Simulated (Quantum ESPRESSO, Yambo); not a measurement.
# Quasiparticle gap of BaBr2 (1T monolayer) in Yambo, part 2 of 2

Wanted: ground state, empty states, screening and self-energy for BaBr2 (1T monolayer).

Quantum ESPRESSO 7.5 and Yambo 5.3.0; PBE and many-body steps on it, plane waves. Known limits of the many-body steps: not at the basis limit; no spin-orbit coupling.

So far. Step 3 (Bands along the symmetry lines): The gap is 4.988 eV, −0.004 eV from the run before at this level. Step 4 (Empty states on the mesh, 6×6×1 mesh, 313 bands): On this mesh the gap is 4.990 eV.

## Step 5: Conversion and set-up

This step: Yambo 5.3.0; conversion and set-up on PBE, plane waves, norm-conserving pseudopotentials.

The states are converted to the many-body program's format and the q mesh is built.

Run with:

```
$ (cd o/x.save; p2y > p2y.log; mv SAVE ../..); yambo > setup.log
```

Output:

```text
 Yambo, version 5.3.0

 [02] CORE Variables Setup
 =========================

  [02.01] Unit cells
  ==================

  Cell kind             :  HCP
  Atoms in the cell     :  Ba  Br
  number of Ba atoms    :  1
  number of Br atoms    :  2

  List of atomic masses
  Mass of Ba    :  137.3300
  Mass of Br    :  79.90400

  List of atomic coordinates    : [cc]
  Ba1       :   0.00000   0.00000  16.06267  order 1
  Br1       : -0.40637E-09   5.4197       18.977      order 2
  Br2       :   4.69364   2.70987  13.14797  order 3

  Alat factors          :   9.38727   8.12962  32.12534 [a.u.]
  Direct lattice volume :   2451.64    [a.u.]
  Direct lattice vectors:  A[ 1 ]  A[ 2 ]  A[ 3 ]
   A[ 1 ]:  1.000000 -0.000000  0.000000  [iru]
   9.387274 -0.000000  0.000000  [cc]
   A[ 2 ]: -0.500000  1.000000  0.000000  [iru]
  -4.693637  8.129618  0.000000  [cc]
   A[ 3 ]:  0.000000  0.000000  1.000000  [iru]
    0.00000   0.00000  32.12534  [cc]

  Recip. lattice volume :  0.101177 [a.u.]
  Recip. lattice vectors:  B[ 1 ]  B[ 2 ]  B[ 3 ]
   B[ 1 ]:  1.000000  0.500000  0.000000  [iku]
   0.669330  0.386438 -0.000000  [cc]
   B[ 2 ]:  0.000000  1.000000  0.000000  [iku]
   0.000000  0.772876 -0.000000  [cc]
   B[ 3 ]:  0.000000  0.000000  1.000000  [iku]
  -0.000000 -0.000000  0.195583  [cc]

  [02.02] Symmetries
  ==================

  Inversion symmetry    : yes
  Spatial inversion     : yes
  Inversion index       :   7
  K-space Time-reversal : no
  Magnetic symmetries   : no
  Group table correct   : yes
  Symmetries units      :  [cc]

   [S  1]:   1.0000       0.0000       0.0000     -0.74806E-16   1.0000       0.0000       0.0000       0.0000       1.0000
   [S  2]:   1.0000       0.0000       0.0000     -0.23245E-10  -1.0000       0.0000       0.0000       0.0000      -1.0000
   [S  3]: -0.500000  0.866025  0.000000 -0.866025 -0.500000  0.000000  0.000000  0.000000  1.000000
[...]
[S 11]:  0.500000  0.866025  0.000000  0.866025 -0.500000  0.000000  0.000000  0.000000  1.000000
   [S 12]:  0.500000 -0.866025  0.000000 -0.866025 -0.500000  0.000000  0.000000  0.000000  1.000000

  [02.03] Reciprocal space
  ========================

  nG shells         :   9217
  nG charge         :  219137
  nG WFs            :   31633
  nC WFs            :  27495
  G-vecs. in first 80 shells:  [ Number ]
     1    3    5    7   13   15   27   39   51
    53   65   67   79   85   97   99  111  123
   135  141  153  165  167  179  191  203  215
[...]
813   825   827   839   851   863   887   899
  ...
  Shell energy in first 80 shells:  [ mHa ]
[...]
2779.23      2808.65      2860.15      2994.04      3027.88      3052.88      3107.32      3166.18      3210.30
    3232.37      3314.77      3376.57      3508.97      3531.04      3584.02      3603.15      3625.21      3639.92
[...]
K/Q-points units:
  rlu = crystal or reduced units; cc = cartesian coordinates; iku = interal k-units

  K [1]          [rlu]:  0.000000  0.000000  0.000000
         WF components:  27347
  K [2]          [rlu]:  0.000000  0.166667  0.000000
         WF components:  27401
  K [3]          [rlu]:  0.000000  0.333333  0.000000
         WF components:  27412
  K [4]          [rlu]:  0.000000 -0.500000  0.000000
         WF components:  27424
  K [5]          [rlu]:  0.166667  0.166667  0.000000
         WF components:  27431
  K [6]          [rlu]:  0.166667  0.333333  0.000000
         WF components:  27451
  K [7]          [rlu]:  0.333333  0.333333  0.000000
         WF components:  27495

  [02.05] Energies & Occupations
  ==============================

  [X] === General ===
  [X] Electronic Temperature                        :  0.000000  0.000000 [eV K]
  [X] Bosonic    Temperature                        :  0.000000  0.000000 [eV K]
  [X] Finite Temperature mode                       : no
  [X] El. density                                   :  0.12111E+24 [cm-3]
  [X] Fermi Level                                   : -3.757002 [eV]

  [X] === Gaps and Widths ===
  [X] Conduction Band Min                           :  4.990236 [eV]
  [X] Valence Band Max                              :  0.000000 [eV]
  [X] Filled Bands                                  :  22
  [X] Empty Bands                                   :   23  313
  [X] Direct Gap                                    :  5.067156 [eV]
  [X] Direct Gap localized at k                     :  1
  [X] Indirect Gap                                  :  4.990236 [eV]
  [X] Indirect Gap between kpts                     :   5   1
  [X] Last valence band width                       :  0.244754 [eV]
  [X] 1st conduction band width                     :  0.700031 [eV]

  E @ K [1]:  [eV]
  -58.29728 -58.29728 -58.29728 -58.29728 -58.27692 -58.27692 -58.27691 -58.27691
[...]
occ @ K [1]
[...]
E @ K [2]:  [eV]
[...]
occ @ K [2]
[...]
E @ K [3]:  [eV]
[...]
occ @ K [3]
[...]
E @ K [4]:  [eV]
[...]
occ @ K [4]
[...]
E @ K [5]:  [eV]
[...]
occ @ K [5]
[...]
E @ K [6]:  [eV]
[...]
occ @ K [6]
[...]
E @ K [7]:  [eV]
[...]
occ @ K [7]
[...]
0.000000  0.000000  0.000000  0.000000  0.000000  0.000000  0.000000  0.000000
   0.000000  0.000000  0.000000  0.000000  0.000000  0.000000  0.000000  0.000000

 [03] Transferred momenta grid and indexing
 ==========================================

 IBZ Q-points                                      :   7
 BZ  Q-points                                      :   36

 K/Q-points units:
 rlu = crystal or reduced units; cc = cartesian coordinates; iku = interal k-units

 Q [1]          [rlu]:  0.000000  0.000000  0.000000
 Q [2]          [rlu]: -0.14396E-16  0.16667       0.0000
 Q [3]          [rlu]: -0.28793E-16  0.33333       0.0000
 Q [4]          [rlu]:  0.43189E-16 -0.50000       0.0000
 Q [5]          [rlu]:  0.166667  0.166667  0.000000
 Q [6]          [rlu]:  0.166667  0.333333  0.000000
 Q [7]          [rlu]:  0.333333  0.333333  0.000000

  [03.01] X indexes
  =================

   [03.01.01] Sigma indexes
   ========================

 [06] Game Over & Game summary
```

## Step 6: Screening and self-energy, 6×6×1 mesh, 157 bands, screening to 74.8 eV

G0W0 replaces the xc potential by the self-energy, built once from these orbitals. Only a window of levels is corrected, while the sums run over the empty bands that the input names.

This step: G0W0 on PBE, plane waves, norm-conserving pseudopotentials.

Contents of gw2.in:

```
HF_and_locXC
gw0
dyson
ppa
em1d
rim_cut
rim_w
RandQpts= 3000000
RandGvec= 100 RL
CUTGeo= "slab z"
RandGvecW= 9 RL
EXXRLvcs= 76 Ry
VXCRLvcs= 304 Ry
Chimod= "HARTREE"
% BndsRnXp
 1 | 157 |
%
NGsBlkXp= 5.5 Ry
% LongDrXp
 1 | 1 | 0 |
%
% GbndRnge
 1 | 157 |
%
DysSolver= "n"
ExtendOut
PPAPntXp= 27.21138 eV
% QPkrange
 5 | 5 | 21 | 24 |
 1 | 1 | 21 | 24 |
%
```

Run with:

```
$ OMP_NUM_THREADS=1 mpirun -n 4 yambo -F gw2.in -J gw2 -C gw2 > gw2.log
```

Output:

```text
 Yambo, version 5.3.0

 [02] CORE Variables Setup
 =========================

  [... cell, symmetries and grids as in the set-up ...]

  [02.05] Energies & Occupations
  ==============================

  [X] === General ===
  [X] Electronic Temperature                        :  0.000000  0.000000 [eV K]
  [X] Bosonic    Temperature                        :  0.000000  0.000000 [eV K]
  [X] Finite Temperature mode                       : no
  [X] El. density                                   :  0.12111E+24 [cm-3]
  [X] Fermi Level                                   : -3.757002 [eV]

  [X] === Gaps and Widths ===
  [X] Conduction Band Min                           :  4.990236 [eV]
  [X] Valence Band Max                              :  0.000000 [eV]
  [X] Filled Bands                                  :  22
  [X] Empty Bands                                   :   23  313
  [X] Direct Gap                                    :  5.067156 [eV]
  [X] Direct Gap localized at k                     :  1
  [X] Indirect Gap                                  :  4.990236 [eV]
  [X] Indirect Gap between kpts                     :   5   1
  [X] Last valence band width                       :  0.244754 [eV]
  [X] 1st conduction band width                     :  0.700031 [eV]

 [03] Transferred momenta grid and indexing
 ==========================================

 IBZ Q-points                                      :   7
 BZ  Q-points                                      :   36

 K/Q-points units:
 rlu = crystal or reduced units; cc = cartesian coordinates; iku = interal k-units

 Q [1]          [rlu]:  0.000000  0.000000  0.000000
 Q [2]          [rlu]: -0.14396E-16  0.16667       0.0000
 Q [3]          [rlu]: -0.28793E-16  0.33333       0.0000
 Q [4]          [rlu]:  0.43189E-16 -0.50000       0.0000
 Q [5]          [rlu]:  0.166667  0.166667  0.000000
 Q [6]          [rlu]:  0.166667  0.333333  0.000000
 Q [7]          [rlu]:  0.333333  0.333333  0.000000

 [04] Coloumb potential Random Integration (RIM)
 ===============================================

 Performing RIM of v_slab

  [04.01] RIM initialization
  ==========================

  * Diagonal components only detected *

  8 x (sBL volume)        :  0.022484 [a.u.]
  sBZ random points       :  3000000
  Points outside the sBZ  :  24000829
  RL volume               :  0.101177 [a.u.]
  Integrated volume       :  0.101174 [a.u.]

  [04.02] RIM integrals
  =====================

  Gamma point sphere radius             :  0.030246 [a.u.]
  Points outside the sphere             :  2398884
  [Int_sBZ(q=0) 1/q^2]*(Vol_sBZ)^(-1/3) =:  7.393225
                                 should be <:  7.795600

  Summary of Coulomb integrals for non-metallic bands |Q|[au] RIM/Bare

  Q [1] 0.100000E-4 0.948384 * Q [2] 0.128813 0.957322
  Q [5] 0.223110 1.011517 * Q [3] 0.257625 1.015262
  Q [6] 0.340806 1.015089 * Q [4] 0.386438 1.013054
  Q [7] 0.446220 1.010826
  Non-periodic chartesian directions : none
  Optical renormalization            :  32.12534 [au]
  Polarizability dimension           : length

 [05] Coloumb potential CutOffslab
 =================================

 Cut directionsZ
 Slab Cutoff:Z
 Symmetry test passed : yes

 [WARNING] [Xp] User bands 1-157 break level degeneracy

 [06] Dipoles
 ============

  [06.01] Setup: observables and procedures
  =========================================

  [WARNING] [x,Vnl] slows the Dipoles computation. To neglect it rename the ns.kb_pp file

 [07] Dynamic Dielectric Matrix (PPA)
 ====================================

 [WR./gw2//ndb.pp]---------------------------------------------------------------
  Brillouin Zone Q/K grids (IBZ/BZ)                :    7   36    7   36
  RL vectors                                       :   31647 [WF]
  Coulomb cutoff potential                         : slab z
  Electronic Temperature                           :  0.000000 [K]
  Bosonic    Temperature                           :  0.000000 [K]
  PPA    diel. fun.  energies                      : Perdew, Burke & Ernzerhof(X)+Perdew, Burke & Ernzerhof(C)
  wavefunctions                                    : Perdew, Burke & Ernzerhof(X)+Perdew, Burke & Ernzerhof(C)
  Global Gauge                                     : length
  X matrix size                                    :   637
  X band range                                     :    1  157
  X e/h energy range                               : -1.000000 -1.000000 [eV]
  X Time ordering                                  : R
  X Hxc Kernel                                     : HARTREE
  X Drude frequency                                :  0.000000  0.000000
  X poles                                          :  100.0000 [o/o]
  RL vectors in the sum                            :   31647
  [r,Vnl] included                                 : yes
  Field direction                                  :  0.707107E-5  0.707107E-5   0.00000
  BZ energy Double Grid                            : no
  BZ energy DbGd points                            : 0
  BZ Q point size factor                           : -1.000000
  X Optical Averaged directions                    : none

 [08] Local Exchange-Correlation + Non-Local Fock
 ================================================

 [VXC] Plane waves :  219137
 [EXS] Plane waves :  27371

 QP @ state[ 1 ] K range:  1  1
 QP @ state[ 1 ] b range:  21  24
 QP @ state[ 2 ] K range:   5   5
 QP @ state[ 2 ] b range:  21  24

 [xc] Functional : Perdew, Burke & Ernzerhof(X)+Perdew, Burke & Ernzerhof(C)
 [xc] LIBXC used to calculate xc functional
  PP Number of Atomic Species                      :  2
  NLCC RL compoments                               :  219137
  PP Number of Atomic Species                      :  2
  NLCC RL compoments                               :  219137

 [xc] E_xc :  -28.73559 [Ha]
      E_xc :  -57.47119 [Ry]

  Local XC kind (lXC) : Perdew, Burke & Ernzerhof(X)+Perdew, Burke & Ernzerhof(C)
  Non-Local XC kind (nlXC) : Hartree-Fock

  Corrections @ K [1] :  [eV]
 <21|nlXC|21> = -19.42545 -0.87138E-17 <21|lXC|21> = -14.26860  0.000000
 <22|nlXC|22> = -18.93269 -0.41667E-17 <22|lXC|22> = -13.72643  0.18882E-15
 <23|nlXC|23> = -2.960702  0.65001E-18 <23|lXC|23> = -6.145309  0.29503E-17
 <24|nlXC|24> = -4.406652  0.14037E-18 <24|lXC|24> = -8.965444  0.18882E-15

  Corrections @ K [5] :  [eV]
 <21|nlXC|21> = -19.02613 -0.43519E-17 <21|lXC|21> = -13.91117  0.18882E-15
 <22|nlXC|22> = -19.36736 -0.20604E-17 <22|lXC|22> = -14.15366 -0.70806E-16
 <23|nlXC|23> = -4.747105  0.24038E-18 <23|lXC|23> = -8.902189  0.11801E-16
 <24|nlXC|24> = -3.921116  0.45986E-18 <24|lXC|24> = -8.079324 -0.23602E-16

 [09] Dyson equation: Newton solver
 ==================================

  [09.01] RIM-W interpolation
  ===========================

  [WARNING] RIM-W works only for 2D semiconductors with slab cutoff
  Found compatible q grid: 2D
  q_min[ 1 ]:  0.16667      0.54366E-11   0.0000     [rlu]
   0.166667  0.083333  0.000000 [iku]
  q_min[ 2 ]:  0.44736E-11  0.16667       0.0000     [rlu]
   0.44736E-11  0.16667       0.0000     [iku]
  G-vectors :  13
  G-vectors loaded:  139
  Number of interpolated frequencies:  2

  Evaluating coefficients q = 0
  Evaluating coefficients q = 0

  [09.02] RIM-W integrals
  =======================

  8 x (sBL volume)        :  0.022484 [a.u.]
  sBZ random points       :  3000000
  Points outside the sBZ  :  24000829
  RL volume               :  0.101177 [a.u.]
  Integrated volume       :  0.101174 [a.u.]

  [09.03] RIM integrals
  =====================

  Comparison between head Wc = W - v averages: < Wc > [au] RIM-W/RIM

   < -Wc [Q = 1] > 0.881212E-2 0.542358E-5 * < -Wc [Q = 2] > 0.002502 0.002432
   < -Wc [Q = 3] > 0.571289E-3 0.564408E-3 * < -Wc [Q = 4] > 0.213766E-3 0.212178E-3
   < -Wc [Q = 5] > 0.794917E-3 0.784110E-3 * < -Wc [Q = 6] > 0.291784E-3 0.289389E-3
   < -Wc [Q = 7] > 0.147784E-3 0.147007E-3

  Comparison between head Wc = W - v averages: < Wc > [au] RIM-W/RIM

   < -Wc [G = 1,G`=0] > 0.881212E-2 0.542358E-5 * < -Wc [G = 2,G`=0] >-0.794821E-3  0.00000
   < -Wc [G = 3,G`=0] >-0.794892E-3  0.00000 * < -Wc [G = 4,G`=0] > 0.178730E-4  0.00000
   < -Wc [G = 5,G`=0] > 0.178820E-4  0.00000 * < -Wc [G = 6,G`=0] > 0.351209E-4  0.00000
   < -Wc [G = 7,G`=0] > 0.351051E-4  0.00000 * < -Wc [G = 8,G`=0] > 0.149247E-5  0.00000
   < -Wc [G = 9,G`=0] >-0.862508E-6  0.00000 * < -Wc [G = 10,G`=0] > 0.145999E-5  0.00000
   < -Wc [G = 11,G`=0] > 0.145752E-5  0.00000 * < -Wc [G = 12,G`=0] >-0.918499E-6  0.00000
   < -Wc [G = 13,G`=0] > 0.143527E-5  0.00000

 [10] G0W0 (W PPA)
 =================

 [  GW  ] Bands range     :    1  157
 [GW/PPA] G damping       :  0.100000 [eV]

 QP @ state[ 1 ] K range:  1  1
 QP @ state[ 1 ] b range:  21  24
 QP @ state[ 2 ] K range:   5   5
 QP @ state[ 2 ] b range:  21  24

  Sc/G bands                                       :    1  157
  Sc/G damping                                     :  0.100000 ev
  Sc bands terminator                              : no
  Sx RL components                                 :  27371

  QP @ state[ 1 ] K range                          :  1  1
  QP @ state[ 1 ] b range                          :  21  24
  QP @ state[ 2 ] K range                          :   5   5
  QP @ state[ 2 ] b range                          :  21  24
  GF energies kind                                 : Perdew, Burke & Ernzerhof(X)+Perdew, Burke & Ernzerhof(C)
  GF WF`s kind                                     : Perdew, Burke & Ernzerhof(X)+Perdew, Burke & Ernzerhof(C)
  Xs energies kind                                 : Perdew, Burke & Ernzerhof(X)+Perdew, Burke & Ernzerhof(C)
  Xs WF`s kind                                     : Perdew, Burke & Ernzerhof(X)+Perdew, Burke & Ernzerhof(C)

 [14] Game Over & Game summary
```

Numbers from this step:

```
G0W0 gap on the points computed              : 8.614 eV
starting gap on the mesh                     : 4.990 eV
k of the valence top                         : 0.1667, 0.1667, 0
k of the conduction bottom                   : 0, 0, 0
least direct G0W0 gap on the computed points : 8.705 eV
Z at the valence top                         : 0.8338
Z at the conduction bottom                   : 0.8884
```

The gap on the mesh goes from 4.99 eV to 8.61 eV, a correction of +3.62 eV.

Limits: finite bands, cutoff and mesh; no spin-orbit coupling. v1 is the top filled band, c1 the lowest empty one. Levels before and after the correction, in eV, zero at the valence-band top of each column:

|  | conduction bottom | valence top |
| --- | --- | --- |
| Kohn-Sham | 4.99 | 0.00 |
| G0W0 | 8.61 | 0.00 |

|  | level | energy (eV) |
| --- | --- | --- |
| Kohn-Sham | Γ v2 | -0.131 |
| Kohn-Sham | Γ v1 | -0.077 |
| Kohn-Sham | Γ c1 | 4.990 |
| Kohn-Sham | Γ c2 | 5.592 |
| Kohn-Sham | (0.167 0.167 0) v2 | -0.326 |
| Kohn-Sham | (0.167 0.167 0) v1 | 0.000 |
| Kohn-Sham | (0.167 0.167 0) c1 | 5.472 |
| Kohn-Sham | (0.167 0.167 0) c2 | 5.699 |
| G0W0 | Γ v2 | -0.091 |
| G0W0 | Γ v1 | -0.100 |
| G0W0 | Γ c1 | 8.614 |
| G0W0 | Γ c2 | 9.974 |
| G0W0 | (0.167 0.167 0) v2 | -0.277 |
| G0W0 | (0.167 0.167 0) v1 | 0.000 |
| G0W0 | (0.167 0.167 0) c1 | 9.649 |
| G0W0 | (0.167 0.167 0) c2 | 9.881 |

## Step 7: Where the time went

Times are wall times on the hardware named with each run, good to a factor of about two.

| step | time | memory (GiB) |
| --- | --- | --- |
| ground state | 45 s | 1.0 |
| bands along the symmetry lines | 32 s | 0.78 |
| empty states on the mesh | 3.9 min | 3.2 |

## Step 8: Results

```json
{
  "PBE gap": "4.99 eV, indirect",
  "G0W0 gap on the mesh": "8.61 eV",
  "GW settings": "6×6×1 mesh, 157 bands, screening to 74.8 eV, Godby-Needs plasmon pole",
  "known limits": "not at the basis limit; no spin-orbit coupling"
}
```

**Reading.** G0W0 moves the gap on the mesh from 4.99 eV to 8.61 eV (+3.62 eV), with Z of 0.83 and 0.89 at the edges. Only 2 of the mesh's irreducible points were corrected, so a valley elsewhere could overtake. The dearest step here is «screening and self-energy». Bands and cutoff are finite, so the gap is not at the basis limit. The miss can reach some tenths of an eV and take either sign; the mesh is an error of its own. In the G0W0 run levels were corrected at 2 k points alone, so a gap called «on the mesh» is the least over those, and an edge elsewhere would be missed. The many-body steps are scalar-relativistic: spin-orbit coupling is not in them.

[Paths, hosts, dates, memory and timing lines, banners, echoed tables and standing remarks are left out of the program output.]

[Logs are printed without paths, hosts, clocks, repeated set-up lines and the standing remarks that a program may print on its own settings, such as how far it seeks lower states.]

[Runs of the session that timed out or met a known fault of the program may be left out.]

[Hosts, paths, dates, database ids (printed as entryN), source tags and the programs' standing remarks are cut or masked in the printed files.]
